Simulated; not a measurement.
# The 2H-MoSe2 bilayer (2H stacking) under a gate, part 2 of 3

Wanted: Fermi level and gate voltage of the 2H-MoSe2 bilayer (2H stacking) as it is charged.

Plane-wave DFT, PBE-D3(BJ), built-in PAW.

So far. Step 2 (Relaxing the slab): The lattice constant a goes from 3.320 to 3.280 Å.

## Step 3: Gated layer, added electrons 0, start network

The slab is cut off from its images along the normal. A charged sheet stands for each gate, the layer takes the opposite charge, and a barrier ahead of the sheet keeps electrons from leaking to it. The uncharged case sets the zero; a dense mesh is needed because few carriers fill a small part of the zone.

The cell differs from the one that the last finished run ended in (c 51.362 → 49.923 Å).

Contents of input.yaml:

```yaml
crystal:
  lattice:
    - [3.2799994076, 0.0, 0.0]
    - [-1.6399997038, 2.8405628114, 0.0]
    - [0.0, 0.0, 49.9227475651]
  atoms:
    - { symbol: Se, position: [0.3333333333, 0.6666666667, 0.4026220707] }
    - { symbol: Mo, position: [0.0, 0.0, 0.436167581] }
    - { symbol: Se, position: [0.3333333333, 0.6666666667, 0.469709375] }
    - { symbol: Se, position: [0.0, 0.0, 0.530290625] }
    - { symbol: Mo, position: [0.3333333333, 0.6666666667, 0.563832419] }
    - { symbol: Se, position: [0.0, 0.0, 0.5973779293] }
  periodic: [true, true, false]
  symmetry: { detect: true }
kpoints:
  mp_grid: { grid: [48, 48, 1] }
  band_path:
    path: [[0, 0, 0], [0.5, 0, 0], [0.33333333, 0.33333333, 0], [0, 0, 0]]
    npoints: 16
hamiltonian:
  xc: pbe
  dispersion: d3bj
scf:
  occupations: { method: fermi_dirac, width: 0.02585 }
  convergence: { dr2_threshold: 1.0e-10 }
output:
  forces: true
  eigenvalues: true
  dos: { projected: true, e_range: [-3, 3], de: 0.01 }
  write_potential: true
  write_density: true
  volumetric_format: npy
  elf: true
external_charges:
  - { charge: 0, barrier: 10, axis: 3, height: 33.323, sigma: 0.25 }
```

Started as:

```console
$ dft run input.yaml --threads 4 --pin off --max-ram 16384MiB --backend cpu --events-out ev --progress --plain --runs-dir out
```

Numbers of over 12 decimals in the logs are rounded to 6 here.

Log:

```text
[...]
Crystal: 6 atoms, lattice volume = 465.132 Å³
Basis set: ecut = 420 eV, 9275 PW (Γ), exchange–correlation on 48×48×720 points (8 copies of the dense FFT grid, shifted against one another)
Bands: 56, of which v1, the nominal top of the filled ones, is band 46 counted from 1 (45 counted from 0)
Symmetry: 6 space group operations
k-points: 217 of 2304 (time reversal used)
[...]
SCF iter   1: F=—  HF=-31794.832252 eV  |F-HF|=—  |Δ(HF+E_count)|=         —  Δρ=2.88e-3  dr2=1.71e-1  ethr=1.77e-3  ⟨swp⟩=17.0  Hψ=80161  notcnv=0  defer=80
[...]
SCF iter  17: F=-31794.827855 eV  HF=-31794.827855 eV  |F-HF|=5.86e-10  |Δ(HF+E_count)|=  2.40e-10  Δρ=1.31e-8  dr2=5.61e-12  ethr=1.00e-12  ⟨swp⟩=9.6  Hψ=68090  notcnv=0
SCF 1 converged in 17 iterations: F = -31794.827855 eV  dr2 = 5.61e-12
[...]
NSCF: frozen V_eff on 49 k-points
SCF converged after 17 iterations
an eigenvalue changed by more than its tolerance at an iteration that met the thresholds in force, so the SCF went on 2 times, its first undamped step at iteration 15: the last check found none over its tolerance
Free energy (F): -31794.827855 eV
[...]
Internal energy: -31794.827855 eV  (E = F + TS)
E sigma→0 (E₀):  -31794.827855 eV
Fermi energy:    -4.486403 eV
[...]
--- Forces (eV/Å), atoms and charges each counted from 1 ---
  atom   1  Se     0.00000000    -0.00000000    -0.00141657
  atom   2  Mo    -0.00000000     0.00000000     0.00161900
  atom   3  Se     0.00000000    -0.00000000    -0.00207803
  atom   4  Se     0.00000000     0.00000000     0.00219801
  atom   5  Mo     0.00000000     0.00000000    -0.00355629
  atom   6  Se     0.00000000     0.00000000    -0.00365406
  external charge   1     0.00000000     0.00000000     0.00688823
  max |Σ_I F_I| component, the external charges' with the atoms': 2.79e-7 eV/Å
--- Band table (eV; the first three rows and the last of 217) ---
  k-point 0: bands = [... 42 lower, -6.3555, -6.3555, -5.7832, -5.0169, -2.3872, -2.3872, -2.3296, -2.3296, ... 6 higher]
  k-point 1: bands = [... 42 lower, -6.3534, -6.3360, -5.7822, -5.0233, -2.4053, -2.3805, -2.3513, -2.3191, ... 6 higher]
  k-point 2: bands = [... 42 lower, -6.3483, -6.2524, -5.7796, -5.0431, -2.4558, -2.4127, -2.3633, -2.2891, ... 6 higher]
  k-point 216: bands = [... 42 lower, -7.4019, -7.4013, -5.3373, -5.2146, -3.7022, -3.7021, -3.0506, -2.4597, ... 6 higher]
```

Wall time 10 min (4 threads of Arm Neoverse N1, shared host); peak memory 3.5 GiB; 41 min of CPU time.

Numbers from this step:

| Item | Value |
| --- | --- |
| gap on the k-mesh | 1.095 eV |
| gap along the path | 1.095 eV |
| smallest direct gap along the path | 1.512 eV |
| gap, the smaller of path and mesh | 1.095 eV |
| potential beyond the upper barrier and gate, less the barrier, from the Fermi level | 4.468 eV |

Running mean over a fixed 2.6 Å (it still follows the layers) of the planar mean; beyond a gate it holds the 10 eV model barrier. The electron's electrostatic potential energy less the Fermi level by z:

```tsv
z (Å)	electron's electrostatic potential energy less the Fermi level (eV)
4	4.50
6	4.50
8	4.50
10	4.50
12	4.50
14	4.50
16	4.50
18	3.81
20	-3.90
22	-10.3
24	-1.96
26	-2.23
28	-10.3
30	-3.45
32	4.31
34	12.0
36	14.5
38	14.5
40	14.5
42	14.5
44	14.5
46	14.5
```

The density of states has structure finer than the step of the table below, so its rows give means over 0.2 eV, whole bins alone (the curve runs from -3 to 2.56 eV). Peaks (eV: height): -2.86: 12.4, -2.62: 9.49, -1.86: 7.37, -1.54: 9.96, -1.29: 12.3, 1.21: 20.3, 1.53: 17.5.

The density of states by energy, zero at the Fermi level of the run, which the smearing sets inside the gap; means over each step:

```tsv
energy (eV)	density of states (states/eV a cell)
-2.8	6.66
-2.6	7.73
-2.4	7.41
-2.2	5.40
-2.0	4.72
-1.8	4.37
-1.6	6.38
-1.4	6.63
-1.2	5.06
-1.0	2.72
-0.8	1.09
-0.6	0.340
-0.4	0
-0.2	0
0.0	0
0.2	0
0.4	0
0.6	1.07
0.8	3.18
1.0	4.55
1.2	9.09
1.4	7.47
1.6	10.9
1.8	6.40
2.0	6.04
2.2	5.41
2.4	3.75
```

Projected DOS per atom over height of the atomic layer and energy from the Fermi level. Layers: Se Mo Se Se Mo Se from below.

Ten even steps from '0' (0.00 states/eV) to '9' (2.88 states/eV), each cell a mean:
```
121121
242242
252252
292292
292292
291192
041140
010010
000000
000000
000000
000000
000000
010010
041140
262262
251152
222222
222222
343343
444444
233332
```
Columns: height of the atomic layer (Å) from 20.1 to 29.8 (not evenly spaced); rows upwards: energy from the Fermi level (eV) from -2.98 to 2.52.

The electronic bands at the labelled points (eV, zero at the Fermi level of the run, which the smearing sets inside the gap):

```tsv
point	band 43	band 44	band 45	band 46	band 47	band 48	band 49	band 50
Γ	-1.87	-1.87	-1.30	-0.53	2.10	2.10	2.16	2.16
halfway	-2.10	-1.99	-1.65	-1.57	0.89	1.27	1.42	1.58
M	-1.56	-1.51	-1.47	-1.32	1.18	1.21	1.50	1.70
halfway	-2.88	-2.60	-1.10	-0.97	1.08	1.16	1.78	1.91
K	-2.92	-2.91	-0.85	-0.73	0.78	0.78	1.44	2.03
halfway	-1.85	-1.80	-1.53	-1.50	0.59	1.04	1.40	1.45
Γ	-1.87	-1.87	-1.30	-0.53	2.10	2.10	2.16	2.16
```

Valence density in the ca plane at fractional y = 0.667, with atoms of Se and Mo within 0.2 Å of it. It is the smooth field of the valence electrons, not physical close to the nuclei.

Ten steps, logarithmic in the rise over the least value, from '0' (0 e/Å³) to '9' (31 e/Å³), each cell a mean:
```
00000000000000000000111122111100000012211111
00000000000000000000011122111000000112211111
00000000000000000001111112111110000011111111
00000000000000000012322111122321100001112343
00000000000000000136752111125763100000113565
00000000000000000148973111137984200000114666
00000000000000000137973111136974100000114666
00000000000000000124532111123542100001112454
00000000000000000011221111112211000011111222
```
Columns run along c (16.0 Å, from fractional 0.26 to 0.58 of the cell), rows up along a (3.3 Å). Atoms in or near the plane, at fractional coordinates: Se at (0.40, 0.33), Se at (0.47, 0.33), Mo at (0.56, 0.33).

Electrostatic potential energy in the ca plane at fractional y = 0.667, with atoms of Se and Mo within 0.2 Å of it. With pseudopotentials it is smooth inside the atoms' cores, unlike the true potential.

Values in eV, 5 rows by 16 columns, each cell a mean:
```
  0   0   0   0   0   0  -1  -4 -12 -16  -4  -2  -2 -12  -9  -5
  0   0   0   0   0   0  -3 -11 -10 -11 -10  -5  -2  -8  -8 -15
  0   0   0   0   0   0 -12 -20 -12  -8 -21 -16  -1  -2 -18 -43
  0   0   0   0   0   0 -14 -16 -13  -9 -18 -17  -1  -2 -21 -44
  0   0   0   0   0   0  -6 -18  -9  -9 -17 -10  -1  -5 -11 -28
```
Columns run along c (16.0 Å, from fractional 0.26 to 0.58 of the cell; values clipped at the 3rd and 97th percentile), rows up along a (3.3 Å). Atoms in or near the plane, at fractional coordinates: Se at (0.40, 0.33), Se at (0.47, 0.33), Mo at (0.56, 0.33).

ELF in the ca plane at fractional y = 0.667, with atoms of Se and Mo within 0.2 Å of it. It is the smooth field of the valence electrons, not physical close to the nuclei.

Values, 5 rows by 16 columns, each cell a mean:
```
0.00 0.00 0.00 0.00 0.00 0.02 0.13 0.29 0.21 0.24 0.28 0.15 0.27 0.71 0.58 0.28
0.00 0.00 0.00 0.00 0.01 0.13 0.47 0.59 0.31 0.25 0.57 0.47 0.19 0.62 0.47 0.27
0.00 0.00 0.00 0.00 0.05 0.50 0.85 0.58 0.51 0.39 0.59 0.79 0.20 0.22 0.35 0.66
0.00 0.00 0.00 0.00 0.07 0.57 0.86 0.42 0.51 0.40 0.44 0.78 0.24 0.15 0.38 0.62
0.00 0.00 0.00 0.00 0.02 0.27 0.70 0.72 0.41 0.31 0.70 0.67 0.16 0.48 0.39 0.41
```
Columns run along c (16.0 Å, from fractional 0.26 to 0.58 of the cell), rows up along a (3.3 Å). Atoms in or near the plane, at fractional coordinates: Se at (0.40, 0.33), Se at (0.47, 0.33), Mo at (0.56, 0.33).

The gap, the smaller of path and mesh, is 1.095 eV.

## Step 4: Gated layer, added electrons 1×10¹³ per cm²

Edit input.yaml of step 3 so:

```diff
@@ -14,2 +14,3 @@
   symmetry: { detect: true }
+total_charge: -0.009317
 kpoints:
@@ -28,3 +29,2 @@
   eigenvalues: true
-  dos: { projected: true, e_range: [-3, 3], de: 0.01 }
   write_potential: true
@@ -32,4 +32,4 @@
   volumetric_format: npy
-  elf: true
 external_charges:
   - { charge: 0, barrier: 10, axis: 3, height: 33.323, sigma: 0.25 }
+  - { charge: 0.009317, axis: 3, height: 34.823, sigma: 0.5 }
```

Log:

```text
[...]
Crystal: 6 atoms, lattice volume = 465.132 Å³
Basis set: ecut = 420 eV, 9275 PW (Γ), exchange–correlation on 48×48×720 points (8 copies of the dense FFT grid, shifted against one another)
Bands: 56, of which v1, the nominal top of the filled ones, is band 46 counted from 1 (45 counted from 0)
Symmetry: 6 space group operations
k-points: 217 of 2304 (time reversal used)
[...]
SCF iter   1: F=—  HF=-31796.811605 eV  |F-HF|=—  |Δ(HF+E_count)|=         —  Δρ=3.55e-2  dr2=8.58e0  ethr=3.10e-3  ⟨swp⟩=18.9  Hψ=79646  notcnv=0
[...]
SCF iter  17: F=-31794.861669 eV  HF=-31794.861669 eV  |F-HF|=6.37e-10  |Δ(HF+E_count)|=  6.04e-10  Δρ=3.43e-8  dr2=2.33e-11  ethr=1.00e-12  ⟨swp⟩=9.2  Hψ=71384  notcnv=0
SCF 1 converged in 17 iterations: F = -31794.861669 eV  dr2 = 2.33e-11
[...]
WARN: The output density's exchange-correlation potential varies sharply where the density is thin. Do not read a vacuum level from v_tot or v_xc, or from such a field of the output density. On a cell that repeats whose density bears no net charge and no dipole along the vacuum's axis use v_es (v_loc + v_h of the components); under efield.dipole_correction with no amplitude use v_es + v_field, which holds any externa [...]
SCF converged after 17 iterations
[...]
Free energy (F): -31794.861669 eV
[...]
Internal energy: -31794.860830 eV  (E = F + TS)
E sigma→0 (E₀):  -31794.861249 eV
Entropy (-TS):   -0.000839 eV (-0.140 meV/atom)
Fermi energy:    -3.613845 eV
[...]
--- Forces (eV/Å), atoms and charges each counted from 1 ---
  atom   1  Se     0.00000000    -0.00000000    -0.00470102
  atom   2  Mo    -0.00000000     0.00000000     0.00205499
  atom   3  Se     0.00000000    -0.00000000     0.00228189
  atom   4  Se     0.00000000     0.00000000    -0.01323151
  atom   5  Mo     0.00000000    -0.00000000     0.01460793
  atom   6  Se     0.00000000     0.00000000    -0.00783698
  external charge   1     0.00000000     0.00000000     0.00766858
  external charge   2     0.00000000     0.00000000    -0.00084258
  max |Σ_I F_I| component, the external charges' with the atoms': 1.31e-6 eV/Å
--- Band table (eV; the first three rows and the last of 217) ---
  k-point 0: bands = [... 42 lower, -5.9877, -5.9877, -5.4402, -4.6661, -2.0489, -2.0489, -1.9717, -1.9717, ... 6 higher]
  k-point 1: bands = [... 42 lower, -5.9983, -5.9679, -5.4391, -4.6724, -2.0678, -2.0413, -1.9928, -1.9627, ... 6 higher]
  k-point 2: bands = [... 42 lower, -6.0055, -5.9016, -5.4363, -4.6921, -2.1211, -2.0519, -2.0210, -1.9391, ... 6 higher]
  k-point 216: bands = [... 42 lower, -7.0804, -7.0294, -4.9944, -4.8582, -3.3822, -3.3226, -2.7054, -2.1123, ... 6 higher]
```

Wall time 9.5 min (4 threads); peak memory 3.5 GiB; 38 min of CPU time.

This step gave:

```yaml
energy_at_zero_smearing: -31794.8612 eV
potential_beyond_the_upper_barrier_and_gate_less_the_barrier_from_the_fermi_level: 3.214 eV
```

The electronic bands at the labelled points (eV, zero at the Fermi level):

```tsv
point	band 43	band 44	band 45	band 46	band 47	band 48	band 49	band 50
Γ	-2.37	-2.37	-1.83	-1.05	1.56	1.56	1.64	1.64
halfway	-2.61	-2.52	-2.18	-2.09	0.36	0.74	0.89	1.06
M	-2.10	-2.02	-2.00	-1.84	0.64	0.71	0.97	1.18
halfway	-3.41	-3.12	-1.63	-1.49	0.55	0.65	1.25	1.38
K	-3.47	-3.42	-1.38	-1.24	0.23	0.29	0.91	1.50
halfway	-2.39	-2.31	-2.07	-2.00	0.06	0.51	0.87	0.92
Γ	-2.37	-2.37	-1.83	-1.05	1.56	1.56	1.64	1.64
```

Against the uncharged case this takes +1.25 V.

## Step 5: Gated layer, added electrons 3×10¹³ per cm²

Edit input.yaml of step 4 so:

```diff
@@ -14,3 +14,3 @@
   symmetry: { detect: true }
-total_charge: -0.009317
+total_charge: -0.027951
 kpoints:
@@ -34,2 +34,2 @@
   - { charge: 0, barrier: 10, axis: 3, height: 33.323, sigma: 0.25 }
-  - { charge: 0.009317, axis: 3, height: 34.823, sigma: 0.5 }
+  - { charge: 0.027951, axis: 3, height: 34.823, sigma: 0.5 }
```

Log:

```text
[...]
Crystal: 6 atoms, lattice volume = 465.132 Å³
Basis set: ecut = 420 eV, 9275 PW (Γ), exchange–correlation on 48×48×720 points (8 copies of the dense FFT grid, shifted against one another)
Bands: 56, of which v1, the nominal top of the filled ones, is band 46 counted from 1 (45 counted from 0)
Symmetry: 6 space group operations
k-points: 217 of 2304 (time reversal used)
[...]
--- Band table (eV; the first three rows and the last of 217) ---
  k-point 0: bands = [... 42 lower, -5.2526, -5.2526, -4.7592, -3.9680, -1.3944, -1.3944, -1.2563, -1.2563, ... 6 higher]
  k-point 1: bands = [... 42 lower, -5.2632, -5.2365, -4.7577, -3.9743, -1.4146, -1.3855, -1.2769, -1.2529, ... 6 higher]
  k-point 2: bands = [... 42 lower, -5.2946, -5.1915, -4.7535, -3.9938, -1.4720, -1.3601, -1.3349, -1.2637, ... 6 higher]
  k-point 216: bands = [... 42 lower, -6.4297, -6.3021, -4.3292, -4.1375, -2.7331, -2.5852, -2.0268, -1.4184, ... 6 higher]
[key lines of the parts left out:]
SCF converged after 16 iterations
Free energy (F): -31794.909795 eV
Fermi energy:    -2.900351 eV
```

Run time: 8.2 min. Hardware: 4 threads; peak memory 3.5 GiB; 33 min of CPU time.

Against the uncharged case this takes +2.71 V.

## Step 6: Gated layer, added electrons 6×10¹³ per cm²

Edit input.yaml of step 5 so:

```diff
@@ -14,3 +14,3 @@
   symmetry: { detect: true }
-total_charge: -0.027951
+total_charge: -0.055902
 kpoints:
@@ -34,2 +34,2 @@
   - { charge: 0, barrier: 10, axis: 3, height: 33.323, sigma: 0.25 }
-  - { charge: 0.027951, axis: 3, height: 34.823, sigma: 0.5 }
+  - { charge: 0.055902, axis: 3, height: 34.823, sigma: 0.5 }
```

Log:

```text
[...]
Crystal: 6 atoms, lattice volume = 465.132 Å³
Basis set: ecut = 420 eV, 9275 PW (Γ), exchange–correlation on 48×48×720 points (8 copies of the dense FFT grid, shifted against one another)
Bands: 56, of which v1, the nominal top of the filled ones, is band 46 counted from 1 (45 counted from 0)
Symmetry: 6 space group operations
k-points: 217 of 2304 (time reversal used)
[...]
--- Band table (eV; the first three rows and the last of 217) ---
  k-point 0: bands = [... 42 lower, -4.1888, -4.1888, -3.7534, -2.9383, -0.4208, -0.4208, -0.2359, -0.2359, ... 6 higher]
  k-point 1: bands = [... 42 lower, -4.1994, -4.1772, -3.7508, -2.9444, -0.4425, -0.4116, -0.2596, -0.2413, ... 6 higher]
  k-point 2: bands = [... 42 lower, -4.2309, -4.1472, -3.7436, -2.9636, -0.5045, -0.3846, -0.3275, -0.2630, ... 6 higher]
  k-point 216: bands = [... 42 lower, -5.4510, -5.2464, -3.3441, -3.0804, -1.7546, -1.5206, -1.0311, -0.3924, ... 6 higher]
[key lines of the parts left out:]
SCF converged after 15 iterations
Free energy (F): -31794.936011 eV
Fermi energy:    -1.879119 eV
```

The job ended after 7.9 min (4 threads; peak memory 3.5 GiB).

Electronic bands along the path, in eV, zero at the Fermi level:

```tsv
point	band 43	band 44	band 45	band 46	band 47	band 48	band 49	band 50
Γ	-2.31	-2.31	-1.87	-1.06	1.46	1.46	1.64	1.64
halfway	-2.55	-2.54	-2.27	-2.04	0.28	0.71	0.81	1.09
M	-2.21	-2.09	-1.96	-1.80	0.54	0.77	0.89	1.21
halfway	-3.43	-3.12	-1.72	-1.45	0.46	0.70	1.17	1.37
K	-3.57	-3.37	-1.47	-1.20	0.12	0.36	0.85	1.49
halfway	-2.52	-2.26	-2.18	-1.94	0.00	0.47	0.77	0.88
Γ	-2.31	-2.31	-1.87	-1.06	1.46	1.46	1.64	1.64
```

Against the uncharged case this takes +4.80 V.

## Step 7: Gated layer, added electrons 10×10¹³ per cm²

Edit input.yaml of step 6 so:

```diff
@@ -14,3 +14,3 @@
   symmetry: { detect: true }
-total_charge: -0.055902
+total_charge: -0.09317
 kpoints:
@@ -34,2 +34,2 @@
   - { charge: 0, barrier: 10, axis: 3, height: 33.323, sigma: 0.25 }
-  - { charge: 0.055902, axis: 3, height: 34.823, sigma: 0.5 }
+  - { charge: 0.09317, axis: 3, height: 34.823, sigma: 0.5 }
```

Log:

```text
[...]
Crystal: 6 atoms, lattice volume = 465.132 Å³
Basis set: ecut = 420 eV, 9275 PW (Γ), exchange–correlation on 48×48×720 points (8 copies of the dense FFT grid, shifted against one another)
Bands: 56, of which v1, the nominal top of the filled ones, is band 46 counted from 1 (45 counted from 0)
Symmetry: 6 space group operations
k-points: 217 of 2304 (time reversal used)
[...]
--- Band table (eV; the first three rows and the last of 217) ---
  k-point 0: bands = [... 42 lower, -2.8383, -2.8383, -2.4533, -1.6120, 0.8507, 0.8507, 1.0593, 1.0593, ... 6 higher]
  k-point 1: bands = [... 42 lower, -2.8490, -2.8310, -2.4490, -1.6181, 0.8261, 0.8597, 1.0313, 1.0512, ... 6 higher]
  k-point 2: bands = [... 42 lower, -2.8804, -2.8128, -2.4375, -1.6370, 0.7553, 0.8856, 0.9550, 1.0261, ... 6 higher]
  k-point 216: bands = [... 42 lower, -4.1694, -3.9018, -2.0580, -1.7332, -0.4708, -0.1697, 0.2536, 0.9295, ... 6 higher]
[key lines of the parts left out:]
SCF converged after 16 iterations
Free energy (F): -31794.889043 eV
Fermi energy:    -0.576708 eV
```

Run time: 8.1 min. Hardware: 4 threads; peak memory 3.5 GiB; 32 min of CPU time.

Running mean over a fixed 2.6 Å (it still follows the layers) of the planar mean; beyond a gate it holds the 10 eV model barrier. The electron's electrostatic potential energy less the Fermi level by z:

```tsv
z (Å)	electron's electrostatic potential energy less the Fermi level (eV)
4	4.14
5	4.14
6	4.14
7	4.14
8	4.14
9	4.14
10	4.14
11	4.14
12	4.14
13	4.14
14	4.14
15	4.14
16	4.13
17	4.10
18	3.44
19	0.0427
20	-4.27
21	-10.2
22	-10.6
23	-8.18
24	-2.38
25	-1.05
26	-2.82
27	-8.92
28	-11.0
29	-10.4
30	-4.33
31	-0.721
32	1.74
33	4.04
34	6.23
35	7.51
36	7.08
37	7.02
38	7.02
39	7.02
40	7.02
41	7.02
42	7.02
43	7.02
44	7.02
45	7.02
46	7.02
```

Against the uncharged case this takes +7.45 V.

## Step 8: Gated layer, added electrons -1×10¹³ per cm²

Edit input.yaml of step 7 so:

```diff
@@ -14,3 +14,3 @@
   symmetry: { detect: true }
-total_charge: -0.09317
+total_charge: 0.009317
 kpoints:
@@ -34,2 +34,2 @@
   - { charge: 0, barrier: 10, axis: 3, height: 33.323, sigma: 0.25 }
-  - { charge: 0.09317, axis: 3, height: 34.823, sigma: 0.5 }
+  - { charge: -0.009317, axis: 3, height: 34.823, sigma: 0.5 }
```

Log:

```text
[...]
Crystal: 6 atoms, lattice volume = 465.132 Å³
Basis set: ecut = 420 eV, 9275 PW (Γ), exchange–correlation on 48×48×720 points (8 copies of the dense FFT grid, shifted against one another)
Bands: 56, of which v1, the nominal top of the filled ones, is band 46 counted from 1 (45 counted from 0)
Symmetry: 6 space group operations
k-points: 217 of 2304 (time reversal used)
[...]
--- Band table (eV; the first three rows and the last of 217) ---
  k-point 0: bands = [... 42 lower, -6.6903, -6.6903, -6.1309, -5.3723, -2.7541, -2.7541, -2.6724, -2.6724, ... 6 higher]
  k-point 1: bands = [... 42 lower, -6.7009, -6.6674, -6.1298, -5.3787, -2.7728, -2.7468, -2.6934, -2.6633, ... 6 higher]
  k-point 2: bands = [... 42 lower, -6.7088, -6.5957, -6.1270, -5.3987, -2.8254, -2.7522, -2.7277, -2.6390, ... 6 higher]
  k-point 216: bands = [... 42 lower, -7.7789, -7.7263, -5.6983, -5.5603, -4.0880, -4.0260, -3.4040, -2.8086, ... 6 higher]
[key lines of the parts left out:]
SCF converged after 21 iterations
Free energy (F): -31794.778320 eV
Fermi energy:    -5.376827 eV
```

The job ended after 11 min (4 threads; peak memory 3.5 GiB).

Against the uncharged case this takes -1.28 V.

(Continued in part 3 of 3.)

[Logs are printed without paths, hosts, clocks, repeated set-up lines and the standing remarks that a program may print on its own settings, such as how far it seeks lower states.]

[Hosts, paths, dates, database ids (printed as entryN), source tags and the programs' standing remarks are cut or masked in the printed files.]

[Maps of the electrostatic potential energy from the program leave out the sawtooth potential of an applied field or a dipole correction, so their vacuum need not be flat; planar profiles and work functions include it.]
